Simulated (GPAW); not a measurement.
## NbRu (Pm-3m): the Ru L₃ absorption edge

What does one-electron theory with a core hole give for the Ru L₃ edge of NbRu (Pm-3m)?

Program: GPAW 26.7.0. Level of theory: X-ray absorption from dipole matrix elements to empty bands, plane-wave PAW LDA. Results are calculated unless marked as measured.

## (1) Set-up

The structure is cubic, space group Pm-3m (No. 221). Conventional cell: a = 3.184 Å, b = 3.184 Å, c = 3.184 Å, α = 90.00°, β = 90.00°, γ = 90.00°. Nearest to Ru lie 8 Nb at 2.76 Å. Nb has 8 Ru at 2.76 Å nearest. Farther neighbours are not listed.

As a file:

```cif
data_structure
_symmetry_space_group_name_H-M 'P 1'
_symmetry_Int_Tables_number 1
_cell_length_a 3.1840
_cell_length_b 3.1840
_cell_length_c 3.1840
_cell_angle_alpha 90.000
_cell_angle_beta 90.000
_cell_angle_gamma 90.000
_cell_volume 32.28
loop_
_atom_site_label
_atom_site_type_symbol
_atom_site_fract_x
_atom_site_fract_y
_atom_site_fract_z
_atom_site_occupancy
Ru1 Ru 0.50000 0.50000 0.50000 1
Nb2 Nb 0.00000 0.00000 0.00000 1
```

## (2) Ground state of the crystal

A plain self-consistent run shows whether there is a gap, which decides the set-up of the core-hole run.

Input file scf.py:

```python
import numpy as np
from ase import Atoms
from ase.parallel import parprint, paropen
from gpaw import GPAW, PW, FermiDirac, Mixer, MixerDif, setup_paths
from gpaw.test import gen
setup_paths.insert(0, '.')
gen('Ru', name='nch2p', xcname='LDA', corehole=(2, 1, 0), write_xml=True)
from gpaw.mpi import world
world.barrier()

atoms = Atoms('RuNb',
    cell=[[3.184, 0, 0],
     [0, 3.184, 0],
     [0, 0, 3.184]],
    scaled_positions=[[0.5, 0.5, 0.5],
     [0, 0, 0]],
    pbc=True)
atoms.calc = calc = GPAW(legacy_gpaw=True, mode=PW(430, force_complex_dtype=True), xc='LDA', setups={0: 'nch2p'},
    kpts={'size': (8, 8, 8), 'gamma': True}, occupations=FermiDirac(0.05),
    charge=0, mixer=Mixer(0.1, 5, 50), maxiter=150,
    convergence={'density': 0.0001, 'eigenstates': 1e-6}, txt='scf.txt')
energy = atoms.get_potential_energy() + calc.get_reference_energy()
ef = calc.get_fermi_level()
out = dict(energy=energy, fermi=ef, forces=atoms.get_forces().tolist())
parprint(f'all-electron energy {energy:.4f} eV, Fermi level {ef:.4f} eV')
ev = np.array([[calc.get_eigenvalues(k, s) for k in range(len(calc.get_ibz_k_points()))] for s in range(calc.get_number_of_spins())])
out['homo'], out['lumo'], out['counts'] = ev[ev < ef].max(), ev[ev > ef].min(), sorted(set((ev < ef).sum((0, 2)).tolist()))
out['filled'] = (ev[:, 0] < ef).sum(1).tolist()
import json
with paropen('out.json', 'w') as f:
    json.dump(out, f)
```

Command:

```console
OMP_NUM_THREADS=1 mpirun -n 2 gpaw python scf.py
```

Numbers of over 12 decimals in the logs are rounded to 6 here.

The log of the run:

```text
Input parameters:
  convergence: {density: 0.0001,
                eigenstates: 1e-06}
  kpts: {gamma: True,
         size: (8, 8, 8)}
  maxiter: 150
  mixer: {backend: pulay,
          beta: 0.1,
          method: separate,
          nmaxold: 5,
          weight: 50}
  mode: {ecut: 430.0,
         force_complex_dtype: True,
         name: pw}
  occupations: {fixmagmom: False,
                name: fermi-dirac,
                width: 0.05}
  setups: {0: nch2p}

Initialize ...

[... PAW data sets ...]

Reference energy: -226918.945014  # eV

Spin-paired calculation

[... convergence settings ...]
Symmetries present (total): 48
  [... symmetry matrices ...]

512 k-points: 8 x 8 x 8 Monkhorst-Pack grid + [1/16,1/16,1/16]
35 k-points in the irreducible part of the Brillouin zone
       k-points in crystal coordinates                weights
   0:     0.00000000    0.00000000    0.00000000          1/512
   1:     0.12500000    0.00000000    0.00000000          6/512
   2:     0.12500000    0.12500000    0.00000000         12/512
   3:     0.12500000    0.12500000    0.12500000          8/512
   4:     0.25000000    0.00000000    0.00000000          6/512
   5:     0.25000000    0.12500000    0.00000000         24/512
   6:     0.25000000    0.12500000    0.12500000         24/512
   7:     0.25000000    0.25000000    0.00000000         12/512
   8:     0.25000000    0.25000000    0.12500000         24/512
   9:     0.25000000    0.25000000    0.25000000          8/512
          ...
  34:     0.50000000    0.50000000    0.50000000          1/512

Wave functions: Plane wave expansion
  Cutoff energy: 430.000 eV
  Number of coefficients (min, max): 619, 672
  Pulay-stress correction: 0.000000 eV/Ang^3 (de/decut=0.000000)
  Using FFTW library
  Wavefunction extrapolation:
    Improved wavefunction reuse through dual PAW basis

Occupation numbers: Fermi-Dirac:
  width: 0.0500  # eV

Eigensolver
   Davidson(niter=2)

Densities:
  Coarse grid: 16*16*16 grid
  Fine grid: 32*32*32 grid
  Total Charge: 0.000000

Density mixing:
  Method: separate
  Backend: pulay
  Linear mixing parameter: 0.1
  old densities: 5
  Width of damping distribution: 1.1
  Damping of long wavelength oscillations: 50

[... Hamiltonian set-up ...]
Number of atoms: 2
Number of atomic orbitals: 26
Number of bands in calculation: 22
Number of valence electrons: 29
Bands to converge: occupied

... initialized

Initializing position-dependent things.

Density initialized from atomic densities
Creating initial wave functions:
  22 bands from LCAO basis set

Positions:
   0 Ru     1.592000    1.592000    1.592000    ( 0.0000,  0.0000,  0.0000)
   1 Nb     0.000000    0.000000    0.000000    ( 0.0000,  0.0000,  0.0000)

Unit cell:
           periodic     x           y           z      points  spacing
  1. axis:    yes    3.184000    0.000000    0.000000    16     0.1990
  2. axis:    yes    0.000000    3.184000    0.000000    16     0.1990
  3. axis:    yes    0.000000    0.000000    3.184000    16     0.1990

  Lengths:   3.184000   3.184000   3.184000
  Angles:   90.000000  90.000000  90.000000

Effective grid spacing dv^(1/3) = 0.1990

iter:   1   -24.143223
iter:   2   -23.643491   -1.65  -1.19
iter:   3   -22.792979   -0.67  -1.25
iter:   4   -22.659186   -2.96  -1.78
iter:   5   -23.803037   -1.29  -1.89
iter:   6   -22.566269   -1.22  -1.41
iter:   7   -22.537804   -2.04  -2.14
iter:   8   -22.538009   -3.71  -2.88
iter:   9   -22.536187c  -3.68  -2.82
iter:  10   -22.536786c  -4.39  -3.25
iter:  11   -22.536078c  -4.36  -3.02
iter:  12   -22.536078c  -6.02c -3.91
iter:  13   -22.536099c  -6.09c -3.97
iter:  14   -22.536077c  -5.50  -3.71
iter:  15   -22.536074c  -7.10c -4.32c

Converged after 15 iterations.

Dipole moment: (-0.000000, 0.000000, -0.000000) |e|*Ang

Energy contributions relative to reference atoms: (reference = -226918.945014)

Kinetic:        -10.180596
Potential:       +0.808969
External:        +0.000000
XC:             -12.852231
Entropy (-ST):   -0.031794
Local:           -0.296319
SIC:             +0.000000
--------------------------
Free energy:    -22.551971
Extrapolated:   -22.536074

Showing only first 2 kpts
 Kpt  Band  Eigenvalues  Occupancy
  0    12     10.15268    2.00000
  0    13     10.15268    2.00000
  0    14     13.19249    0.00000
  0    15     13.19249    0.00000

  1    12     10.13156    2.00000
  1    13     10.26228    2.00000
  1    14     12.83584    0.00023
  1    15     13.32240    0.00000

Fermi level: 12.38211

No gap
No difference between direct/indirect transitions

Forces in eV/Ang:
  0 Ru   -0.00000   -0.00000    0.00000
  1 Nb    0.00000    0.00000    0.00000
Scalar-relativistic atomic LDA calculation for Ru (Ruthenium, Z=44)
Core hole in 2p state (2p occupation: 6.0)
750 radial gridpoints.
|------------------------------------------------|
|------------------------------------------------|
[... the atom generator's iteration count ...]

Energy contributions:
-------------------------
Kinetic:    +4674.876294
XC:          -128.825660
Potential:  -9070.752715
-------------------------
Total:      -4524.702080

state      eigenvalue         ekin         rmax
-----------------------------------------------
1s^2.0 :  -804.433483  1020.166156        0.022
2s^2.0 :  -115.720814   207.969246        0.123
2p^6.0 :  -103.782336   199.798902        0.098
3s^2.0 :   -20.358869    56.049526        0.362
3p^6.0 :   -16.424550    52.021510        0.355
3d^10.0:   -10.050836    46.389865        0.301
4s^2.0 :    -2.807098    13.440031        0.913
4p^6.0 :    -1.710171    10.966694        0.981
4d^7.0 :    -0.198508     5.388743        1.215
5s^1.0 :    -0.165642     1.283890        2.718
5p^0.0 :    -0.037961     0.524489        3.837
-----------------------------------------------
(units: Bohr and Hartree)

Generating PAW setup
Kinetic energy of the core from tauc = 4641.861885657562
Cutoffs:
rc(s)=2.420
rc(p)=2.430
rc(d)=2.370
rc(vbar)=2.420
rc(comp)=2.330
rc(nct)=2.430

Kinetic energy of the core states: 4543.190974
Charge: 0.0
Core electrons: 28.0
Valence electrons: 16.0
Pseudo-core charge: 0.000090
Shape function alpha=1.842
Pseudo-electron charge 6.840372
state    eigenvalue         norm
--------------------------------
4s(2) :    -2.807098     0.265815
5s(1) :    -0.165642     1.006927
4p(6) :    -1.710171     0.232766
5p(0) :    -0.037961     0.989362
4d(7) :    -0.198508     0.557875
*d    :     0.801492
--------------------------------

Diagonalizing with gridspacing h=0.050

state   all-electron     PAW
-------------------------------
4s:      -2.807098    -2.807664
4p:      -1.710171    -1.710635
4d:      -0.198508    -0.199753
*f:                    0.068975
-------------------------------
all-electron energy -226941.4811 eV, Fermi level 12.3821 eV
```

It took 6.8 s on 2 MPI ranks of Arm Neoverse V2, shared host; peak memory 0.17 GiB.

The mesh shows no gap, so the system is treated as a metal and the core electron is put at the Fermi level (neutral cell).

## (3) Spectrum without a core hole, Ru atom 1

This cheap baseline ignores the attraction of the hole: it shows the absorber's empty states as they are in the ground state. The data set with a hole of occupation 0 only carries the core orbital.

The absorber has 8 Nb at 2.76 Å and 6 Ru at 3.18 Å (cube and octahedron, as in bcc, site symmetry m-3m).

Input file xas.py:

```python
import numpy as np
from ase import Atoms
from ase.parallel import parprint, paropen
from gpaw import GPAW, PW, FermiDirac, Mixer, MixerDif, setup_paths
from gpaw.test import gen
setup_paths.insert(0, '.')
gen('Ru', name='nch2p', xcname='LDA', corehole=(2, 1, 0), write_xml=True)
from gpaw.mpi import world
world.barrier()

atoms = Atoms('RuNb',
    cell=[[3.184, 0, 0],
     [0, 3.184, 0],
     [0, 0, 3.184]],
    scaled_positions=[[0.5, 0.5, 0.5],
     [0, 0, 0]],
    pbc=True)
atoms.calc = calc = GPAW(legacy_gpaw=True, mode=PW(430, force_complex_dtype=True), xc='LDA', setups={0: 'nch2p'},
    kpts={'size': (11, 11, 11), 'gamma': True}, occupations=FermiDirac(0.1),
    charge=0, mixer=Mixer(0.1, 5, 50), maxiter=150,
    convergence={'density': 0.0001, 'eigenstates': 1e-6}, txt='scf.txt')
energy = atoms.get_potential_energy() + calc.get_reference_energy()
ef = calc.get_fermi_level()
out = dict(energy=energy, fermi=ef, forces=atoms.get_forces().tolist())
parprint(f'all-electron energy {energy:.4f} eV, Fermi level {ef:.4f} eV')
ev = np.array([[calc.get_eigenvalues(k, s) for k in range(len(calc.get_ibz_k_points()))] for s in range(calc.get_number_of_spins())])
out['homo'], out['lumo'], out['counts'] = ev[ev < ef].max(), ev[ev > ef].min(), sorted(set((ev < ef).sum((0, 2)).tolist()))
out['filled'] = (ev[:, 0] < ef).sum(1).tolist()

from ase.units import Ha
from gpaw.xas import dipole_matrix_elements
nb = int(calc.get_number_of_electrons() / 2) + 33
top = nb
nscf = calc.fixed_density(kpts={'size': (8, 8, 8), 'gamma': True},
    convergence={'eigenstates': 1.0}, txt='nscf.txt')
nscf.diagonalize_full_hamiltonian(nbands=nb)
cell = atoms.cell.array
ops = [cell.T @ U.T @ np.linalg.inv(cell.T) for U in nscf.wfs.kd.symmetry.op_scc]
E = np.arange(-25, 34, 0.1)
fwhm = np.interp(E, [4, 25], [2, 3.5])
Y, X, zero, highest = 0, 0, 1e9, 1e9
for spin in range(nscf.get_number_of_spins()):
    wfs = nscf.wfs
    A = dipole_matrix_elements(wfs.setups[0])
    eps = np.zeros((wfs.kd.nibzkpts, nb))
    d = np.zeros((3, A.shape[1], wfs.kd.nibzkpts, nb), complex)
    for kpt in wfs.kpt_u:
        if kpt.s == spin and 0 in kpt.P_ani:
            eps[kpt.k] = kpt.eps_n * Ha
            d[:, :, kpt.k] = (kpt.weight * wfs.nspins / 2) ** 0.5 * np.inner(A, kpt.P_ani[0])
    world.sum(eps)
    world.sum(d)
    T = np.einsum('amkn,bmkn->abkn', d, d.conj()).real
    T = sum(np.einsum('ai,ijkn,bj->abkn', R, T, R) for R in ops) / len(ops)
    empty = eps > ef
    zero, highest = min(zero, eps[empty].min()), min(highest, eps[:, top - 1].min())
    lines = [(eps, T, empty)] if spin == 0 else lines + [(eps, T, empty)]
for eps, T, empty in lines:
    f = np.einsum('aakn->akn', T).reshape(3, -1)
    x = eps.ravel() - zero
    w = np.interp(x, E, fwhm) / 2.35482
    g = np.exp(-0.5 * ((E[:, None] - x) / w) ** 2) / (w * (2 * np.pi) ** 0.5)
    Y = Y + (f * empty.ravel()) @ g.T
    X = X + (f * ~empty.ravel()) @ g.T
out.update(E=E.round(2).tolist(), xas=Y.tolist(), xes=X.tolist(), zero=zero, valid=highest - zero, nk=len(eps), nb=nb)
for i in range(0, len(E), 10):
    parprint(f'{E[i]:7.2f}', *(f'{v:10.3e}' for v in Y[:, i]))
import json
with paropen('out.json', 'w') as f:
    json.dump(out, f)
```

Command:

```console
OMP_NUM_THREADS=1 mpirun -n 2 gpaw python xas.py
```

The log of the run:

```text
Input parameters:
  convergence: {density: 0.0001,
                eigenstates: 1e-06}
  kpts: {gamma: True,
         size: (11, 11, 11)}
  maxiter: 150
  mixer: {backend: pulay,
          beta: 0.1,
          method: separate,
          nmaxold: 5,
          weight: 50}
  mode: {ecut: 430.0,
         force_complex_dtype: True,
         name: pw}
  occupations: {fixmagmom: False,
                name: fermi-dirac,
[...]
*d    :     0.801492
--------------------------------

Diagonalizing with gridspacing h=0.050

state   all-electron     PAW
-------------------------------
4s:      -2.807098    -2.807664
4p:      -1.710171    -1.710635
4d:      -0.198508    -0.199753
*f:                    0.068975
-------------------------------
all-electron energy -226941.5009 eV, Fermi level 12.3532 eV
[...]
32.00  6.595e-06  6.595e-06  6.595e-06
  33.00  6.687e-06  6.687e-06  6.687e-06
[key lines of the parts left out:]
Converged after 16 iterations.
Dipole moment: (-0.000000, -0.000000, -0.000000) |e|*Ang
Free energy:    -22.605199
Fermi level: 12.35320
```

Elapsed: 20 s, on 2 MPI ranks; peak memory 0.24 GiB; 40 s of CPU time.

The Ru L₃ spectrum, Ru atom 1, no core hole (energy from the lowest empty level; intensity scaled to a mean of 1 over the first 20 eV):

```
E (eV)  intensity
  -2.0       0.08
  -1.0       0.86
   0.0       2.96
   1.0       3.61
   2.0       2.37
   3.0       1.59
   4.0       0.96
   5.0       0.58
   6.0       0.48
   7.0       0.41
   8.0       0.36
   9.0       0.44
  10.0       0.65
  11.0       0.78
  12.0       0.82
  13.0       0.86
  14.0       0.89
  15.0       0.86
  16.0       0.72
  17.0       0.60
  18.0       0.61
  19.0       0.64
  20.0       0.58
  21.0       0.51
  22.0       0.54
  23.0       0.63
  24.0       0.68
  25.0       0.66
  26.0       0.62
  27.0       0.60
  28.0       0.60
  29.0       0.57
  30.0       0.55
  31.0       0.58
  32.0       0.63
```

Main maxima below 30 eV (height): 0.8 eV (3.72), 14.2 eV (0.89) and 24.2 eV (0.68). At an L edge the dipole rule selects empty d (and weakly s) states on the absorber, and the strong line at the onset measures the empty part of its d band.

The same matrix elements for filled bands give the Ru L₃ emission of Ru atom 1 (ground-state approximation; energy from the lowest empty level, largest value 1):

```
E (eV)  emission
-24.00      0.00
-23.25      0.00
-22.50      0.00
-21.75      0.00
-21.00      0.00
-20.25      0.00
-19.50      0.00
-18.75      0.00
-18.00      0.00
-17.25      0.00
-16.50      0.00
-15.75      0.00
-15.00      0.00
-14.25      0.00
-13.50      0.00
-12.75      0.00
-12.00      0.00
-11.25      0.00
-10.50      0.00
 -9.75      0.00
 -9.00      0.00
 -8.25      0.00
 -7.50      0.00
 -6.75      0.03
 -6.00      0.13
 -5.25      0.35
 -4.50      0.64
 -3.75      0.90
 -3.00      1.00
 -2.25      0.87
 -1.50      0.58
 -0.75      0.32
  0.00      0.18
  0.75      0.07
  1.50      0.02
  2.25      0.00
  3.00      0.00
```

Emission maxima: -3.0 eV (1.00).

## (4) Reference energy of the supercell

The photon energy needs a difference of total energies, so the cell and mesh of the coming hole run are first run without a hole.

Edit scf.py of step 2 so:

```diff
@@ -10,11 +10,17 @@
 
-atoms = Atoms('RuNb',
-    cell=[[3.184, 0, 0],
-     [0, 3.184, 0],
-     [0, 0, 3.184]],
-    scaled_positions=[[0.5, 0.5, 0.5],
-     [0, 0, 0]],
+atoms = Atoms('Ru4Nb4',
+    cell=[[3.184, 3.184, 3.184],
+     [-3.184, 3.184, -3.184],
+     [-3.184, 3.184, 3.184]],
+    scaled_positions=[[0.5, 0, 0],
+     [0, 0.5, 0],
+     [0.5, 0.5, 0.5],
+     [0, 0, 0.5],
+     [0, 0, 0],
+     [0.5, 0.5, 0],
+     [0, 0.5, 0.5],
+     [0.5, 0, 0.5]],
     pbc=True)
 atoms.calc = calc = GPAW(legacy_gpaw=True, mode=PW(430, force_complex_dtype=True), xc='LDA', setups={0: 'nch2p'},
-    kpts={'size': (8, 8, 8), 'gamma': True}, occupations=FermiDirac(0.05),
+    kpts={'size': (6, 6, 6), 'gamma': True}, occupations=FermiDirac(0.1),
     charge=0, mixer=Mixer(0.1, 5, 50), maxiter=150,
```

Command:

```console
OMP_NUM_THREADS=1 mpirun -n 2 gpaw python scf.py
```

The log of the run:

```text
Input parameters:
  convergence: {density: 0.0001,
                eigenstates: 1e-06}
  kpts: {gamma: True,
         size: (6, 6, 6)}
  maxiter: 150
  mixer: {backend: pulay,
          beta: 0.1,
          method: separate,
          nmaxold: 5,
          weight: 50}
  mode: {ecut: 430.0,
         force_complex_dtype: True,
         name: pw}
  occupations: {fixmagmom: False,
                name: fermi-dirac,
[...]
5s(1) :    -0.165642     1.006927
4p(6) :    -1.710171     0.232766
5p(0) :    -0.037961     0.989362
4d(7) :    -0.198508     0.557875
*d    :     0.801492
--------------------------------

Diagonalizing with gridspacing h=0.050

state   all-electron     PAW
-------------------------------
4s:      -2.807098    -2.807664
4p:      -1.710171    -1.710635
4d:      -0.198508    -0.199753
*f:                    0.068975
-------------------------------
all-electron energy -907765.9754 eV, Fermi level 12.3594 eV
[key lines of the parts left out:]
Converged after 14 iterations.
Dipole moment: (0.000000, -0.000000, -0.000000) |e|*Ang
Free energy:    -90.407385
Fermi level: 12.35941
```

Elapsed: 81 s, on 2 MPI ranks; peak memory 0.31 GiB; 2.7 min of CPU time.

Reference energy: -907765.975 eV with the cores included.

(Part 1 of 2 ends here.)

[Banner, clock and machine lines of the logs are left out without a mark of their own.]

[Logs are printed without paths, hosts, clocks, repeated set-up lines and the standing remarks that a program may print on its own settings, such as how far it seeks lower states.]

[Hosts, paths, dates, database ids (printed as entryN), source tags and the programs' standing remarks are cut or masked in the printed files.]

[Lists of maxima count a maximum above −3 eV only where it reaches 4 % of the highest in the window and stands out from its surroundings by 2 % of it (1.5 % where it reaches 55 %); shoulders and weaker maxima are passed over, and of the rest the first, up to two pre-edge ones and the few strongest are named.]
